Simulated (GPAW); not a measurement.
## Screening of a field by 1T-HgI2 monolayer

Wanted: the out-of-plane polarisability of 1T-HgI2 monolayer.

Program: GPAW 26.7.0. Level of theory: GPAW, PAW setups; layer in a repeated cell with vacuum, relaxation of atoms and in-plane cell, in the first sound run; inputs show where later runs differ. Results are calculated unless marked as measured.

## Step 1: The structure

The cell holds 3 atoms: 2 I and 1 Hg. Its edges and angles: a = 3.708 Å, b = 3.708 Å, c = 21.171 Å, α = 90.0°, β = 90.0°, γ = 120.0°. Vacuum lies along c.

## Step 2: Relaxing the atoms

Forces are removed first; all later runs use this geometry.

run.py reads:

```python
import json
import numpy as np
from ase import Atoms
from ase.filters import FrechetCellFilter
from ase.optimize import BFGS
from gpaw import GPAW, PW

slab = Atoms(
    ['I', 'Hg', 'I'],
    positions=[
        [1.85398, 1.07040, 9.00000],
        [0.00000, 0.00000, 10.58553],
        [-0.00000, 2.14079, 12.17105]],
    cell=[[3.70796, 0.0, 0.0], [-1.85398, 3.21119, 0.0], [0.0, 0.0, 21.1711]],
    pbc=[True, True, True])

slab.calc = GPAW(mode=PW(600), xc='PBE', kpts={'size': (9, 9, 1), 'gamma': True},
                 occupations={'name': 'fermi-dirac', 'width': 0.05}, nbands='160%',
                 convergence={'density': 1e-05}, maxiter=200,
                 symmetry={'tolerance': 1e-3}, txt='slab.txt')
result = {}
# The in-plane cell is free; stress needs a cell that repeats along all three vectors
path = []
opt = BFGS(FrechetCellFilter(slab, mask=[1, 1, 0, 0, 0, 1]), maxstep=0.2)
opt.attach(lambda: path.append((slab.get_potential_energy(), slab.positions.tolist(), slab.get_forces().tolist())))
result['relaxed'] = bool(opt.run(fmax=0.02, steps=45))
result['path'] = path
result['cell'] = slab.cell.tolist()
print('in-plane lattice', slab.cell.cellpar().round(4)[[0, 1, 5]])
energy = slab.get_potential_energy()
fermi = slab.calc.get_fermi_level()
v = slab.calc.get_electrostatic_potential().mean((0, 1)) - fermi
n = slab.calc.get_pseudo_density().mean((0, 1))
L = slab.cell[2, 2]
z = np.arange(len(v)) * L / len(v)
low, high = slab.positions[:, 2].min(), slab.positions[:, 2].max()
below, above = np.interp([low - 6.8, high + 6.8], z, v)
slopes = [np.interp(x, z, np.gradient(v, z)) for x in (low - 6.8, high + 6.8)]
eps = np.array([[slab.calc.get_eigenvalues(k, s) for k in range(len(slab.calc.get_ibz_k_points()))]
                for s in range(slab.calc.get_number_of_spins())]) - fermi
top, bottom = eps[eps < 0].max(), eps[eps > 0].min()
dipole = slab.get_dipole_moment()[2]
print(f'energy {energy:.4f} eV, Fermi level {fermi:.4f} eV, dipole {dipole:.5f} e A')
print(f'potential 6.8 A off the faces, from the Fermi level: lower {below:.4f} eV, upper {above:.4f} eV')
print(f'slope of the potential there: lower {slopes[0]:.5f}, upper {slopes[1]:.5f} eV/A')
print(f'nearest levels on the mesh: {top:.4f} and {bottom:.4f} eV')
print('magnetic moment', round(slab.get_magnetic_moment(), 3))
result.update(energy=energy, fermi=fermi, dipole=dipole, below=below, above=above, slopes=slopes, edges=[top, bottom],
              z=z.tolist(), v=v.tolist(), n=n.tolist(), positions=slab.positions.tolist(),
              forces=slab.get_forces(apply_constraint=False).tolist(), moments=slab.get_magnetic_moments().tolist())
json.dump(result, open('result.json', 'w'))
```

Command:

```sh
OMP_NUM_THREADS=1 OPENBLAS_NUM_THREADS=1 python run.py
```

What it wrote:

```text
Step          Energy          fmax
BFGS:    0       -1.664782        6.000328
BFGS:    1       -3.049431        4.035442
BFGS:    2       -4.360589        1.525051
BFGS:    3       -4.595676        0.671825
BFGS:    4       -4.642036        0.280200
BFGS:    5       -4.648404        0.265202
BFGS:    6       -4.653676        0.295229
BFGS:    7       -4.665241        0.304007
BFGS:    8       -4.680239        0.244780
BFGS:    9       -4.692321        0.115723
BFGS:   10       -4.695729        0.040492
BFGS:   11       -4.696014        0.005642
in-plane lattice [  4.3884   4.3884 120.    ]
energy -4.6960 eV, Fermi level -2.6279 eV, dipole -0.00045 e A
potential 6.8 A off the faces, from the Fermi level: lower 5.4552 eV, upper 5.4565 eV
slope of the potential there: lower -0.00035, upper -0.00029 eV/A
nearest levels on the mesh: -0.7877 and 0.7751 eV
magnetic moment 0.0
```

Run time: 8.4 min. Hardware: 1 thread of AMD EPYC 7R13 (Zen 3), shared host; peak memory 0.58 GiB.

This step gave:

| Item | Value |
| --- | --- |
| dipole along the normal | -4.52e-4 e·Å |
| levels nearest the Fermi level on the mesh | -0.7877, 0.7751 eV from the Fermi level |

The electrostatic potential energy of an electron (without an applied field's), less the Fermi level, planar mean by z:

z (Å), electrostatic potential energy of an electron (without an applied field's), less the Fermi level, planar mean (eV) and a bar from the least value:
```
      0.0        5.5 ##############################
      0.5        5.5 ##############################
      1.0        5.5 ##############################
      1.5        5.5 ##############################
      2.0        5.5 ##############################
      2.5        5.5 ##############################
      3.0        5.5 ##############################
      3.5        5.5 ##############################
      4.0        5.5 ##############################
      4.5        5.5 ##############################
      5.0        5.5 ##############################
      5.5        5.5 ##############################
      6.0        5.4 ##############################
      6.5        5.4 ##############################
      7.0        5.2 ##############################
      7.5        4.5 ############################
      8.0        1.6 #######################
      8.5       -7.2 #######
      9.0      -11.2 
      9.5       -2.8 ###############
     10.0       -2.7 ###############
     10.5       -8.5 #####
     11.0       -4.8 ############
     11.5       -1.5 ##################
     12.0       -8.3 #####
     12.5      -10.6 #
     13.0       -0.7 ###################
     13.5        3.9 ###########################
     14.0        5.1 #############################
     14.5        5.4 ##############################
     15.0        5.4 ##############################
     15.5        5.5 ##############################
     16.0        5.5 ##############################
     16.5        5.5 ##############################
     17.0        5.5 ##############################
     17.5        5.5 ##############################
     18.0        5.5 ##############################
     18.5        5.5 ##############################
     19.0        5.5 ##############################
     19.5        5.5 ##############################
     20.0        5.5 ##############################
     20.5        5.5 ##############################
     21.0        5.5 ##############################
```

The pseudo valence density, planar mean oscillates, so the rows of the table below give means over windows of 1 Å about each position, cut where the curve ends. Its maxima inside the range that stand out by 2 % of the span (Å: e/Å³): 8.3: 0.226, 10.6: 1.16, 12.9: 0.226. Its minima: 8.8: 0.113, 12.3: 0.113.

The pseudo valence density, planar mean by z; means over each step:

z (Å), pseudo valence density, planar mean (e/Å³) and a bar:
```
        5       0.00 
        6       0.00 
        7       0.01 #
        8       0.14 #######
        9       0.19 #########
       10       0.51 ########################
       11       0.65 ##############################
       12       0.21 ##########
       13       0.17 ########
       14       0.02 #
       15       0.00 
       16       0.00
```

The relaxation lowered the energy of the cell by 3.03 eV (energies extrapolated to zero smearing; the optimiser's log prints free energies). The largest force left on a free atom is 0.0016 eV/Å.

## Step 3: The slab's potential

The work function is the vacuum plateau of the electrostatic potential less the Fermi level; a dipole layer lets the two faces have plateaus of their own.

This step: GPAW, PAW setups; slab in vacuum (GPAW 26.7.0).

The cell differs from the one that the last finished run ended in (c 21.171 → 21.480 Å).

Changes to run.py since step 2:

```diff
@@ -3,4 +3,2 @@
 from ase import Atoms
-from ase.filters import FrechetCellFilter
-from ase.optimize import BFGS
 from gpaw import GPAW, PW
@@ -10,21 +8,14 @@
     positions=[
-        [1.85398, 1.07040, 9.00000],
-        [0.00000, 0.00000, 10.58553],
-        [-0.00000, 2.14079, 12.17105]],
-    cell=[[3.70796, 0.0, 0.0], [-1.85398, 3.21119, 0.0], [0.0, 0.0, 21.1711]],
-    pbc=[True, True, True])
+        [2.19421, 1.26683, 9.00000],
+        [0.00000, -0.00000, 10.73992],
+        [-0.00000, 2.53365, 12.47983]],
+    cell=[[4.38842, -0.0, 0.0], [-2.19421, 3.80049, 0.0], [0.0, 0.0, 21.4798]],
+    pbc=[True, True, False])
 
-slab.calc = GPAW(mode=PW(600), xc='PBE', kpts={'size': (9, 9, 1), 'gamma': True},
+slab.calc = GPAW(mode=PW(400), xc='PBE', kpts={'size': (9, 9, 1), 'gamma': True},
                  occupations={'name': 'fermi-dirac', 'width': 0.05}, nbands='160%',
                  convergence={'density': 1e-05}, maxiter=200,
+                 poissonsolver={'dipolelayer': 'xy'},
                  symmetry={'tolerance': 1e-3}, txt='slab.txt')
 result = {}
-# The in-plane cell is free; stress needs a cell that repeats along all three vectors
-path = []
-opt = BFGS(FrechetCellFilter(slab, mask=[1, 1, 0, 0, 0, 1]), maxstep=0.2)
-opt.attach(lambda: path.append((slab.get_potential_energy(), slab.positions.tolist(), slab.get_forces().tolist())))
-result['relaxed'] = bool(opt.run(fmax=0.02, steps=45))
-result['path'] = path
-result['cell'] = slab.cell.tolist()
-print('in-plane lattice', slab.cell.cellpar().round(4)[[0, 1, 5]])
 energy = slab.get_potential_energy()
```

What it wrote:

```text
energy -4.6397 eV, Fermi level -2.6701 eV, dipole 0.00057 e A
potential 6.8 A off the faces, from the Fermi level: lower 5.4598 eV, upper 5.4551 eV
slope of the potential there: lower -0.00005, upper 0.00005 eV/A
nearest levels on the mesh: -0.7864 and 0.7739 eV
magnetic moment 0.0
```

Wall time 44 s (1 thread); peak memory 0.24 GiB.

This step gave:

```yaml
dipole_along_the_normal: 5.74e-4 e·Å
levels_nearest_the_fermi_level_on_the_mesh: -0.7864, 0.7739 eV from the Fermi level
upper_work_function: 5.455 eV
lower_work_function: 5.460 eV
upper_ionisation_energy: 6.242 eV
```

The electrostatic potential energy of an electron (without an applied field's), less the Fermi level, planar mean by z:

```tsv
z (Å)	electrostatic potential energy of an electron (without an applied field's), less the Fermi level, planar mean (eV)
0.0	5.46
0.5	5.46
1.0	5.46
1.5	5.46
2.0	5.46
2.5	5.46
3.0	5.46
3.5	5.46
4.0	5.46
4.5	5.46
5.0	5.46
5.5	5.46
6.0	5.45
6.5	5.43
7.0	5.32
7.5	4.87
8.0	2.93
8.5	-3.86
9.0	-12.1
9.5	-5.03
10.0	-1.52
10.5	-7.09
11.0	-6.84
11.5	-1.44
12.0	-5.38
12.5	-12.0
13.0	-3.44
13.5	3.07
14.0	4.90
14.5	5.33
15.0	5.43
15.5	5.45
16.0	5.45
16.5	5.45
17.0	5.45
17.5	5.46
18.0	5.46
18.5	5.46
19.0	5.46
19.5	5.46
20.0	5.46
20.5	5.46
21.0	5.46
```

The pseudo valence density, planar mean oscillates, so the rows of the table below give means over windows of 1 Å about each position, cut where the curve ends. Its maxima inside the range that stand out by 2 % of the span (Å: e/Å³): 8.6: 0.225, 10.7: 1.16, 12.9: 0.225. Its minima: 9.0: 0.115, 12.5: 0.115.

Pseudo valence density, planar mean against z; means over each step:

z (Å), pseudo valence density, planar mean (e/Å³) and a bar:
```
        5       0.00 
        6       0.00 
        7       0.01 
        8       0.12 #####
        9       0.18 #######
       10       0.40 ################
       11       0.76 ##############################
       12       0.23 #########
       13       0.17 #######
       14       0.04 #
       15       0.00 
       16       0.00
```

The layer is gapped, so the Fermi level lies somewhere inside the gap, set by smearing and numerics, and these work functions are no property of the material; the band edges below the vacuum level are. The potential is flat to 5.4e-5 eV/Å where it is read, so the vacuum is wide enough.

## Step 4: Field on

A uniform field along the normal polarises the slab; the atoms stay fixed, so this is the electronic response alone.

Changes to run.py since step 3:

```diff
@@ -4,2 +4,3 @@
 from gpaw import GPAW, PW
+from gpaw.external import ConstantElectricField
 
@@ -18,2 +19,3 @@
                  poissonsolver={'dipolelayer': 'xy'},
+                 external=ConstantElectricField(-0.2, [0, 0, 1]),
                  symmetry={'tolerance': 1e-3}, txt='slab.txt')
```

What it wrote:

```text
energy -4.6499 eV, Fermi level -2.6714 eV, dipole -0.10214 e A
potential 6.8 A off the faces, from the Fermi level: lower 4.9056 eV, upper 6.0138 eV
slope of the potential there: lower -0.00006, upper 0.00006 eV/A
nearest levels on the mesh: -0.7855 and 0.7731 eV
magnetic moment 0.0
```

The job ended after 3.2 min (1 thread; peak memory 0.38 GiB).

Numbers from this step:

```yaml
dipole_along_the_normal: -0.1021 e·Å
levels_nearest_the_fermi_level_on_the_mesh: -0.7855, 0.7731 eV from the Fermi level
potential_below_the_slab_the_applied_field_s_own_ramp_left_out: 4.906 eV from the Fermi level
potential_above_the_slab_the_applied_field_s_own_ramp_left_out: 6.014 eV from the Fermi level
```

Electrostatic potential energy of an electron (without an applied field's), less the Fermi level, planar mean against z:

```tsv
z (Å)	electrostatic potential energy of an electron (without an applied field's), less the Fermi level, planar mean (eV)
0	5.46
1	4.91
2	4.91
3	4.91
4	4.91
5	4.91
6	4.90
7	4.78
8	2.45
9	-12.4
10	-1.65
11	-6.79
12	-5.15
13	-3.03
14	5.42
15	5.98
16	6.01
17	6.01
18	6.01
19	6.01
20	6.01
21	6.01
```

Force by atom:

```tsv
atom	x (eV/Å)	y (eV/Å)	z (eV/Å)	size
I1	0.0000	0.0000	0.0297	0.0297
Hg2	0.0000	0.0000	-0.0690	0.0690
I3	0.0000	0.0000	0.0391	0.0391
```

The dipole is now -0.102 e Å, against 5.7e-4 in the run without a field.

## Step 5: Field on

Changes to run.py since step 4:

```diff
@@ -19,3 +19,3 @@
                  poissonsolver={'dipolelayer': 'xy'},
-                 external=ConstantElectricField(-0.2, [0, 0, 1]),
+                 external=ConstantElectricField(-0.1, [0, 0, 1]),
                  symmetry={'tolerance': 1e-3}, txt='slab.txt')
```

What it wrote:

```text
energy -4.6423 eV, Fermi level -2.6704 eV, dipole -0.05106 e A
potential 6.8 A off the faces, from the Fermi level: lower 5.1811 eV, upper 5.7351 eV
slope of the potential there: lower -0.00006, upper 0.00006 eV/A
nearest levels on the mesh: -0.7862 and 0.7737 eV
magnetic moment 0.0
```

Elapsed: 3.3 min, on 1 thread; peak memory 0.38 GiB.

This step gave:

```yaml
dipole_along_the_normal: -0.05106 e·Å
levels_nearest_the_fermi_level_on_the_mesh: -0.7862, 0.7737 eV from the Fermi level
potential_below_the_slab_the_applied_field_s_own_ramp_left_out: 5.181 eV from the Fermi level
potential_above_the_slab_the_applied_field_s_own_ramp_left_out: 5.735 eV from the Fermi level
```

The electrostatic potential energy of an electron (without an applied field's), less the Fermi level, planar mean by z:

```tsv
z (Å)	electrostatic potential energy of an electron (without an applied field's), less the Fermi level, planar mean (eV)
0	5.46
1	5.18
2	5.18
3	5.18
4	5.18
5	5.18
6	5.17
7	5.05
8	2.69
9	-12.3
10	-1.58
11	-6.82
12	-5.26
13	-3.24
14	5.16
15	5.70
16	5.73
17	5.73
18	5.74
19	5.74
20	5.74
21	5.74
```

The dipole is now -0.0511 e Å, against 5.7e-4 in the run without a field.

## Step 6: In a field

Changes to run.py since step 5:

```diff
@@ -19,3 +19,3 @@
                  poissonsolver={'dipolelayer': 'xy'},
-                 external=ConstantElectricField(-0.1, [0, 0, 1]),
+                 external=ConstantElectricField(-0.05, [0, 0, 1]),
                  symmetry={'tolerance': 1e-3}, txt='slab.txt')
```

What it wrote:

```text
energy -4.6404 eV, Fermi level -2.6702 eV, dipole -0.02553 e A
potential 6.8 A off the faces, from the Fermi level: lower 5.3192 eV, upper 5.5962 eV
slope of the potential there: lower -0.00006, upper 0.00006 eV/A
nearest levels on the mesh: -0.7864 and 0.7738 eV
magnetic moment 0.0
```

It took 2.6 min on 1 thread; peak memory 0.37 GiB.

Table of electrostatic potential energy of an electron (without an applied field's), less the Fermi level, planar mean by z:

z (Å), electrostatic potential energy of an electron (without an applied field's), less the Fermi level, planar mean (eV) and a bar from the least value:
```
      0.0        5.5 ##############################
      0.5        5.3 ##############################
      1.0        5.3 ##############################
      1.5        5.3 ##############################
      2.0        5.3 ##############################
      2.5        5.3 ##############################
      3.0        5.3 ##############################
      3.5        5.3 ##############################
      4.0        5.3 ##############################
      4.5        5.3 ##############################
      5.0        5.3 ##############################
      5.5        5.3 ##############################
      6.0        5.3 ##############################
      6.5        5.3 #############################
      7.0        5.2 #############################
      7.5        4.7 #############################
      8.0        2.8 #########################
      8.5       -4.0 ##############
      9.0      -12.2 
      9.5       -5.1 ############
     10.0       -1.5 ##################
     10.5       -7.1 #########
     11.0       -6.8 #########
     11.5       -1.4 ##################
     12.0       -5.3 ############
     12.5      -11.9 
     13.0       -3.3 ###############
     13.5        3.2 ##########################
     14.0        5.0 #############################
     14.5        5.5 ##############################
     15.0        5.6 ##############################
     15.5        5.6 ##############################
     16.0        5.6 ##############################
     16.5        5.6 ##############################
     17.0        5.6 ##############################
     17.5        5.6 ##############################
     18.0        5.6 ##############################
     18.5        5.6 ##############################
     19.0        5.6 ##############################
     19.5        5.6 ##############################
     20.0        5.6 ##############################
     20.5        5.6 ##############################
     21.0        5.6 ##############################
```

## Step 7: In a field

Changes to run.py since step 6:

```diff
@@ -19,3 +19,3 @@
                  poissonsolver={'dipolelayer': 'xy'},
-                 external=ConstantElectricField(-0.05, [0, 0, 1]),
+                 external=ConstantElectricField(0.05, [0, 0, 1]),
                  symmetry={'tolerance': 1e-3}, txt='slab.txt')
```

What it wrote:

```text
energy -4.6404 eV, Fermi level -2.6702 eV, dipole 0.02553 e A
potential 6.8 A off the faces, from the Fermi level: lower 5.5962 eV, upper 5.3192 eV
slope of the potential there: lower -0.00006, upper 0.00006 eV/A
nearest levels on the mesh: -0.7864 and 0.7738 eV
magnetic moment 0.0
```

It took 2.7 min on 1 thread; peak memory 0.37 GiB.

## Step 8: Field on

Changes to run.py since step 7:

```diff
@@ -19,3 +19,3 @@
                  poissonsolver={'dipolelayer': 'xy'},
-                 external=ConstantElectricField(0.05, [0, 0, 1]),
+                 external=ConstantElectricField(0.1, [0, 0, 1]),
                  symmetry={'tolerance': 1e-3}, txt='slab.txt')
```

What it wrote:

```text
energy -4.6423 eV, Fermi level -2.6704 eV, dipole 0.05107 e A
potential 6.8 A off the faces, from the Fermi level: lower 5.7351 eV, upper 5.1810 eV
slope of the potential there: lower -0.00006, upper 0.00006 eV/A
nearest levels on the mesh: -0.7862 and 0.7737 eV
magnetic moment 0.0
```

Elapsed: 3.1 min, on 1 thread; peak memory 0.38 GiB.

The dipole is now 0.0511 e Å, against 5.7e-4 in the run without a field.

## Step 9: Field on

Changes to run.py since step 8:

```diff
@@ -19,3 +19,3 @@
                  poissonsolver={'dipolelayer': 'xy'},
-                 external=ConstantElectricField(0.1, [0, 0, 1]),
+                 external=ConstantElectricField(0.2, [0, 0, 1]),
                  symmetry={'tolerance': 1e-3}, txt='slab.txt')
```

What it wrote:

```text
energy -4.6499 eV, Fermi level -2.6714 eV, dipole 0.10215 e A
potential 6.8 A off the faces, from the Fermi level: lower 6.0138 eV, upper 4.9056 eV
slope of the potential there: lower -0.00006, upper 0.00006 eV/A
nearest levels on the mesh: -0.7855 and 0.7731 eV
magnetic moment 0.0
```

Elapsed: 2.9 min, on 1 thread; peak memory 0.38 GiB.

(Part 1 of 2 ends here.)

[Logs are printed without paths, hosts, clocks, repeated set-up lines and the standing remarks that a program may print on its own settings, such as how far it seeks lower states.]

[Hosts, paths, dates, database ids (printed as entryN), source tags and the programs' standing remarks are cut or masked in the printed files.]
